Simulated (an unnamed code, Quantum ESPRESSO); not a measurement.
# Nb(110), 5 layers against a metal electrode, part 2 of 7

Aim: potential against charge for Nb(110), 5 layers facing a metal electrode, and the capacitance that follows.

Quantum ESPRESSO 7.5; plane-wave DFT, PBE, GBRV ultrasoft pseudopotentials; geometry by the unnamed code with PAW datasets.

So far. Step 2 (Geometry from the unnamed code): The relaxation lowers the energy by 3 meV an atom. Held were the atoms numbered 1, 2 and 3; the forces quoted are those on the free ones.

## 3. SCF with pw.x: charge -0.0231 e

ESM with bc3 puts vacuum below and a metal electrode at the cell's upper end, z = c/2, which holds the counter charge and sets the zero of potential. tot_charge counts missing electrons, so a negative value adds electrons. The energies and forces that the log prints for charged cells are not used here.

Level of this step: plane-wave DFT, PBE, GBRV ultrasoft pseudopotentials (Quantum ESPRESSO 7.5).

The input, q0.in:

```
&control
  prefix = 'q0'
  outdir = './out'
  pseudo_dir = './pseudo'
  calculation = 'scf'
  tprnfor = .true.
/
&system
  ibrav = 0
  nat = 5
  ntyp = 1
  ecutwfc = 40
  ecutrho = 200
  occupations = 'smearing'
  smearing = 'mv'
  degauss = 0.02
  assume_isolated = 'esm'
  esm_bc = 'bc3'
  tot_charge = -0.0231
/
&electrons
  conv_thr = 1e-08
  mixing_beta = 0.4
  electron_maxstep = 120
  mixing_mode = 'local-TF'
/
ATOMIC_SPECIES
  Nb  92.9064  nb_pbe_v1.uspp.F.UPF
CELL_PARAMETERS angstrom
  2.33345237790000 -1.65000000000000 0.00000000000000
  2.33345237790000 1.65000000000000 0.00000000000000
  0.00000000000000 0.00000000000000 24.33380951170000
ATOMIC_POSITIONS crystal
  Nb  0.000000000000 0.000000000000 -0.087851116028
  Nb  0.500000000000 0.500000000000 0.008042310572
  Nb  0.000000000000 0.000000000000 0.103935737272
  Nb  0.500000000000 0.500000000000 0.201239512741
  Nb  -0.000000000000 0.000000000000 0.293326547139
K_POINTS automatic
  10 10 1 0 0 0
```

Launch:

```
$ OMP_NUM_THREADS=1 mpirun -n 4 pw.x -nk 4 -in q0.in > q0.out
```

The log of the run:

```text
Program PWSCF v.7.5 starts
[citation notice left out]

     Parallel version (MPI & OpenMP), running on       4 processor cores
     Number of MPI processes:                 4
     Threads/MPI process:                     1

     MPI processes distributed on     1 nodes
[...]
Current dimensions of program PWSCF are:
     Max number of different atomic species (ntypx) = 10
     Max number of k-points (npk) =  40000
     Max angular momentum in pseudopotentials (lmaxx) =  4
     Message from routine setup:
     using ibrav=0 with symmetry is DISCOURAGED, use correct ibrav instead

     K-points division:     npool     =       4
     Subspace diagonalization in iterative solution of the eigenvalue problem:
     a serial algorithm will be used

     G-vector sticks info
     --------------------
     sticks:   dense  smooth     PW     G-vecs:    dense   smooth      PW
     Sum         437     345    117                60259    43201    8093

     Using Slab Decomposition

     bravais-lattice index     =            0
     lattice parameter (alat)  =       5.4006  a.u.
     unit-cell volume          =    1264.5022 (a.u.)^3
     number of atoms/cell      =            5
     number of atomic types    =            1
     number of electrons       =        65.02
     number of Kohn-Sham states=           39
     kinetic-energy cutoff     =      40.0000  Ry
     charge density cutoff     =     200.0000  Ry
     scf convergence threshold =      1.0E-08
     mixing beta               =       0.4000
     number of iterations used =            8  local-TF  mixing
     Exchange-correlation= SLA  PW   PBE  PBE
                           (   1   4   3   4   0   0   0)

     Effective Screening Medium Method
     =================================
     Boundary Conditions: Vacuum-Slab-Metal
     total charge in unit cell        =  -0.0231
     grid points for fit at edges     =        4

     celldm(1)=   5.400618  celldm(2)=   0.000000  celldm(3)=   0.000000
     celldm(4)=   0.000000  celldm(5)=   0.000000  celldm(6)=   0.000000

     crystal axes: (cart. coord. in units of alat)
               a(1) = (   0.816497  -0.577350   0.000000 )
               a(2) = (   0.816497   0.577350   0.000000 )
               a(3) = (   0.000000   0.000000   8.514625 )

     reciprocal axes: (cart. coord. in units 2 pi/alat)
               b(1) = (  0.612372 -0.866025  0.000000 )
               b(2) = (  0.612372  0.866025 -0.000000 )
               b(3) = ( -0.000000  0.000000  0.117445 )

     PseudoPot. # 1 for Nb read from file:
     ./pseudo/nb_pbe_v1.uspp.F.UPF
     Pseudo is Ultrasoft + core correction, Zval = 13.0
     Generated by new atomic code, or converted to UPF format
     Using radial grid of  887 points,  6 beta functions with:
                l(1) =   0
                l(2) =   0
                l(3) =   1
                l(4) =   1
                l(5) =   2
                l(6) =   2
     Q(r) pseudized with  6 coefficients,  rinner =    1.000   1.000   1.000
                                                       1.000   1.000

     atomic species   valence    mass     pseudopotential
     Nb               13.00    92.90640     Nb( 1.00)

      4 Sym. Ops. (no inversion) found

   Cartesian axes

     site n.     atom                  positions (alat units)
         1        Nb     tau(   1) = (   0.0000000   0.0000000  -0.7480193  )
         2        Nb     tau(   2) = (   0.8164966   0.0000000   0.0684773  )
         3        Nb     tau(   3) = (   0.0000000   0.0000000   0.8849738  )
         4        Nb     tau(   4) = (   0.8164966   0.0000000   1.7134790  )
         5        Nb     tau(   5) = (   0.0000000   0.0000000   2.4975656  )

     number of k points=    31  Marzari-Vanderbilt smearing, width (Ry)=  0.0200
                       cart. coord. in units 2pi/alat
        k(    1) = (   0.0000000   0.0000000   0.0000000), wk =   0.0200000
        k(    2) = (   0.0612372   0.0866025   0.0000000), wk =   0.0800000
        k(    3) = (   0.1224745   0.1732051   0.0000000), wk =   0.0800000
        k(    4) = (   0.1837117   0.2598076   0.0000000), wk =   0.0800000
        k(    5) = (   0.2449490   0.3464102   0.0000000), wk =   0.0800000
        k(    6) = (  -0.3061862  -0.4330127   0.0000000), wk =   0.0400000
        k(    7) = (   0.1224745   0.0000000   0.0000000), wk =   0.0400000
        k(    8) = (   0.1837117   0.0866025   0.0000000), wk =   0.0800000
        k(    9) = (   0.2449490   0.1732051   0.0000000), wk =   0.0800000
        k(   10) = (   0.3061862   0.2598076   0.0000000), wk =   0.0800000
[...]
k(   31) = (  -0.6123724   0.0000000   0.0000000), wk =   0.0200000

     Dense  grid:    60259 G-vectors     FFT dimensions: (  25,  25, 216)

     Smooth grid:    43201 G-vectors     FFT dimensions: (  24,  24, 192)

     Check: negative core charge=   -0.000001

     Initial potential from superposition of free atoms

     starting charge      64.9863, renormalised to      65.0231

     negative rho (up, down):  2.673E-03 0.000E+00
     Starting wfcs are   65 randomized atomic wfcs

     Self-consistent Calculation

     iteration #  1     ecut=    40.00 Ry     beta= 0.40
     Davidson diagonalization with overlap
     ethr =  1.00E-02,  avg # of iterations =  1.4

     negative rho (up, down):  2.928E-03 0.000E+00

     total energy              =    -589.36484021 Ry
     estimated scf accuracy    <      19.41388829 Ry

     iteration #  2     ecut=    40.00 Ry     beta= 0.40
[...]
negative rho (up, down):  1.691E-03 0.000E+00

[...]
total energy              =    -589.43914643 Ry
     estimated scf accuracy    <       2.14821936 Ry

     iteration #  3     ecut=    40.00 Ry     beta= 0.40
[...]
negative rho (up, down):  1.067E-03 0.000E+00

[...]
total energy              =    -589.44996105 Ry
     estimated scf accuracy    <       0.22387770 Ry

     iteration #  4     ecut=    40.00 Ry     beta= 0.40
[...]
c_bands:  1 eigenvalues not converged
     c_bands:  1 eigenvalues not converged
     c_bands:  2 eigenvalues not converged
[...]
negative rho (up, down):  9.168E-04 0.000E+00

[...]
c_bands:  1 eigenvalues not converged
     c_bands:  1 eigenvalues not converged
[...]
negative rho (up, down):  5.888E-05 0.000E+00

[...]
total energy              =    -589.52517758 Ry
     estimated scf accuracy    <       0.00748679 Ry

     iteration # 10     ecut=    40.00 Ry     beta= 0.40
[...]
negative rho (up, down):  4.786E-05 0.000E+00

[...]
total energy              =    -589.52638641 Ry
     estimated scf accuracy    <       0.01633609 Ry

     iteration # 11     ecut=    40.00 Ry     beta= 0.40
[...]
negative rho (up, down):  4.230E-04 0.000E+00

[...]
total energy              =    -589.52283008 Ry
     estimated scf accuracy    <       0.02074883 Ry

     iteration # 12     ecut=    40.00 Ry     beta= 0.40
[...]
c_bands:  1 eigenvalues not converged
[...]
negative rho (up, down):  1.511E-03 0.000E+00

[...]
total energy              =    -589.52382760 Ry
     estimated scf accuracy    <       0.02352362 Ry

     iteration # 13     ecut=    40.00 Ry     beta= 0.40
[...]
c_bands:  2 eigenvalues not converged
[...]
negative rho (up, down):  1.075E-03 0.000E+00

[...]
total energy              =    -589.52566293 Ry
     estimated scf accuracy    <       0.03741064 Ry

     iteration # 14     ecut=    40.00 Ry     beta= 0.40
[...]
negative rho (up, down):  7.419E-04 0.000E+00

[...]
total energy              =    -589.52812402 Ry
     estimated scf accuracy    <       0.01291599 Ry

[...]
iteration # 29     ecut=    40.00 Ry     beta= 0.40
[...]
negative rho (up, down):  2.635E-03 0.000E+00

[...]
total energy              =    -589.52661503 Ry
     estimated scf accuracy    <       0.00000074 Ry

     iteration # 30     ecut=    40.00 Ry     beta= 0.40
[...]
negative rho (up, down):  2.595E-03 0.000E+00

[...]
total energy              =    -589.52660822 Ry
     estimated scf accuracy    <       0.00000112 Ry

     iteration # 31     ecut=    40.00 Ry     beta= 0.40
[...]
negative rho (up, down):  2.592E-03 0.000E+00

[...]
total energy              =    -589.52661330 Ry
     estimated scf accuracy    <       0.00000098 Ry

     iteration # 32     ecut=    40.00 Ry     beta= 0.40
[...]
negative rho (up, down):  2.598E-03 0.000E+00

[...]
total energy              =    -589.52659915 Ry
     estimated scf accuracy    <       0.00000030 Ry

     iteration # 33     ecut=    40.00 Ry     beta= 0.40
[...]
negative rho (up, down):  2.601E-03 0.000E+00

[...]
total energy              =    -589.52660228 Ry
     estimated scf accuracy    <       0.00000008 Ry

     iteration # 34     ecut=    40.00 Ry     beta= 0.40
[...]
negative rho (up, down):  2.596E-03 0.000E+00

[...]
total energy              =    -589.52659807 Ry
     estimated scf accuracy    <       0.00000007 Ry

     iteration # 35     ecut=    40.00 Ry     beta= 0.40
[...]
negative rho (up, down):  2.591E-03 0.000E+00

[...]
total energy              =    -589.52659035 Ry
     estimated scf accuracy    <       0.00000003 Ry

     iteration # 36     ecut=    40.00 Ry     beta= 0.40
[...]
negative rho (up, down):  2.595E-03 0.000E+00

[...]
End of self-consistent calculation

          k = 0.0000 0.0000 0.0000 (  5475 PWs)   bands (ev):

   -57.6283 -57.6005 -57.3886 -57.2982 -57.2230 -34.1205 -33.9955 -33.6268
   -33.2747 -33.2659 -33.1994 -33.0530 -32.9943 -32.9707 -32.8883 -32.8848
   -32.7770 -32.7693 -32.7529 -32.7337  -8.6786  -7.9509  -7.0891  -6.7305
    -6.6777  -4.6629  -4.4246  -3.9100  -3.5435  -3.3693  -3.3189  -2.8839
    -2.8750  -2.8096  -2.4552  -2.1128  -1.7358  -1.2625  -0.4082

          k = 0.0612 0.0866 0.0000 (  5444 PWs)   bands (ev):

   -57.6155 -57.5868 -57.3740 -57.2880 -57.2158 -34.0874 -33.9790 -33.6440
   -33.3632 -33.3102 -33.2141 -33.0670 -33.0409 -33.0215 -32.9668 -32.8570
   -32.8510 -32.8074 -32.7931 -32.7619  -8.3815  -7.6696  -6.8058  -6.4400
    -6.3830  -4.5934  -4.3746  -3.8795  -3.6701  -3.4845  -3.2917  -3.1387
    -3.0023  -2.6314  -2.5154  -2.3411  -1.8423  -1.4987  -0.6009

          k = 0.1225 0.1732 0.0000 (  5439 PWs)   bands (ev):

   -57.5818 -57.5504 -57.3346 -57.2613 -57.1981 -34.0024 -33.9438 -33.7195
   -33.5759 -33.4762 -33.3492 -33.2114 -33.1347 -33.0940 -33.0624 -33.0018
   -32.9123 -32.8646 -32.8097 -32.7756  -7.6047  -7.0004  -6.2240  -5.7781
    -5.7259  -4.4813  -4.3579  -3.9625  -3.7618  -3.7092  -3.6419  -3.3609
    -3.2456  -3.1875  -2.8379  -1.9076  -1.8694  -0.9165  -0.5428

          k = 0.1837 0.2598 0.0000 (  5402 PWs)   bands (ev):

   -57.5398 -57.5048 -57.2817 -57.2282 -57.1800 -33.9757 -33.9348 -33.8781
   -33.8251 -33.6631 -33.5937 -33.4156 -33.2551 -33.1565 -33.1331 -33.0450
   -32.9786 -32.8778 -32.8047 -32.7859  -6.7176  -6.4900  -6.0646  -5.6444
    -5.3394  -4.4445  -4.3231  -4.2515  -4.0379  -3.7503  -3.6437  -3.4357
    -3.2069  -3.1122  -2.9378  -0.9687  -0.9268  -0.5640  -0.3033

          k = 0.2449 0.3464 0.0000 (  5405 PWs)   bands (ev):

   -57.5054 -57.4673 -57.2308 -57.2011 -57.1733 -34.1200 -34.0912 -34.0266
   -33.9625 -33.8363 -33.6144 -33.4804 -33.3070 -33.2264 -33.1818 -33.0721
   -33.0205 -32.8691 -32.8035 -32.7941  -6.4968  -6.4483  -6.0556  -5.8731
    -5.4392  -4.5973  -4.5340  -4.4129  -4.3684  -4.2513  -3.4648  -2.9602
    -2.5053  -2.1035  -1.6126  -0.4192  -0.2782  -0.0769  -0.0164

          k =-0.3062-0.4330 0.0000 (  5414 PWs)   bands (ev):

   -57.4923 -57.4529 -57.2040 -57.1877 -57.1812 -34.1974 -34.1670 -34.0980
   -34.0093 -33.9369 -33.5549 -33.4664 -33.3215 -33.2569 -33.2233 -33.0840
   -33.0308 -32.8618 -32.8080 -32.7944  -6.5750  -6.5393  -6.0188  -5.9753
    -5.4906  -4.6701  -4.6418  -4.5191  -4.4981  -4.4419  -3.1274  -2.7367
    -2.1083  -1.5423  -0.7892  -0.1728  -0.1532  -0.0905  -0.0648

[...]
the Fermi energy is    -3.0197 ev

!    total energy              =    -589.52656859 Ry
     estimated scf accuracy    <          9.6E-09 Ry
     smearing contrib. (-TS)   =       0.00084373 Ry
     internal energy E=F+TS    =    -589.52741232 Ry

     The total energy is F=E-TS. E is the sum of the following terms:
     one-electron contribution =  -56484.73540730 Ry
     hartree contribution      =   28226.83906680 Ry
     xc contribution           =     -92.00544714 Ry
     ewald contribution        =   27760.37437533 Ry

     convergence has been achieved in  36 iterations

     negative rho (up, down):  2.595E-03 0.000E+00

     Forces acting on atoms (cartesian axes, Ry/au):

     atom    1 type  1   force =     0.00000000    0.00000000    0.01338732
     atom    2 type  1   force =     0.00000000    0.00000000   -0.01448082
     atom    3 type  1   force =     0.00000000    0.00000000    0.00196406
     atom    4 type  1   force =     0.00000000    0.00000000   -0.00012215
     atom    5 type  1   force =     0.00000000    0.00000000   -0.00163164

     Total force =     0.019886     Total SCF correction =     0.000727

[...]
=------------------------------------------------------------------------------=
   JOB DONE.
=------------------------------------------------------------------------------=
[...]
```

Hardware: 4 MPI ranks of Intel Xeon Platinum 8259CL at 2.50GHz (Skylake/Cascade Lake), shared host.

Numbers from this step:

- Fermi energy: -3.020 eV
- slope of the potential below: -0.004226 eV/Å
- vacuum line at the lower end of the cell, over the Fermi level: 4.640 eV
- slope of the potential above: -0.5309 eV/Å
- vacuum line at the upper end of the cell, over the Fermi level: 3.023 eV

Electrostatic potential energy of an electron; zero at the Fermi level. Table of potential energy, planar mean by z:

z (Å), potential energy, planar mean (eV) and a bar from the least value:
```
    -12.0        4.6 ##############################
    -11.5        4.6 ##############################
    -11.0        4.6 ##############################
    -10.5        4.6 ##############################
    -10.0        4.6 ##############################
     -9.5        4.6 ##############################
     -9.0        4.6 ##############################
     -8.5        4.6 ##############################
     -8.0        4.6 ##############################
     -7.5        4.6 ##############################
     -7.0        4.6 ##############################
     -6.5        4.6 ##############################
     -6.0        4.6 ##############################
     -5.5        4.6 ##############################
     -5.0        4.5 ##############################
     -4.5        4.3 ##############################
     -4.0        3.6 #############################
     -3.5        1.8 ############################
     -3.0       -3.7 #######################
     -2.5      -21.8 ########
     -2.0      -29.4 #
     -1.5       -9.7 ##################
     -1.0       -1.1 #########################
     -0.5       -7.5 ####################
      0.0      -27.9 ##
      0.5      -23.8 ######
      1.0       -4.5 ######################
      1.5       -1.7 #########################
      2.0      -13.7 ##############
      2.5      -30.8 
      3.0      -16.4 ############
      3.5       -2.0 ########################
      4.0       -2.9 ########################
      4.5      -19.7 #########
      5.0      -30.0 #
      5.5      -10.9 #################
      6.0       -1.9 ########################
      6.5       -9.8 ##################
      7.0      -29.6 #
      7.5      -21.9 ########
      8.0       -3.7 #######################
      8.5        1.7 ############################
      9.0        3.5 #############################
      9.5        4.0 #############################
     10.0        4.0 #############################
     10.5        3.9 #############################
     11.0        3.6 #############################
     11.5        3.4 #############################
     12.0        3.1 #############################
```

The run needed 36 iterations to bring the estimated error under 1e-08 Ry.

Inside the slab this potential holds the local part of the pseudopotentials, which can be repulsive at the nuclei; only its value in the vacuum has a meaning of its own.

Gauss's law asks for a slope of 180.95 q/A = -0.543 eV/Å in the gap; the run gives -0.531.

(Part 2 of 7 ends here.)

[Logs are printed without paths, hosts, clocks, repeated set-up lines and the standing remarks that a program may print on its own settings, such as how far it seeks lower states.]

[Hosts, paths, dates, database ids (printed as entryN), source tags and the programs' standing remarks are cut or masked in the printed files.]

[Maps of the electrostatic potential energy from the unnamed code leave out the sawtooth potential of an applied field or a dipole correction, so their vacuum need not be flat; planar profiles and work functions include it.]
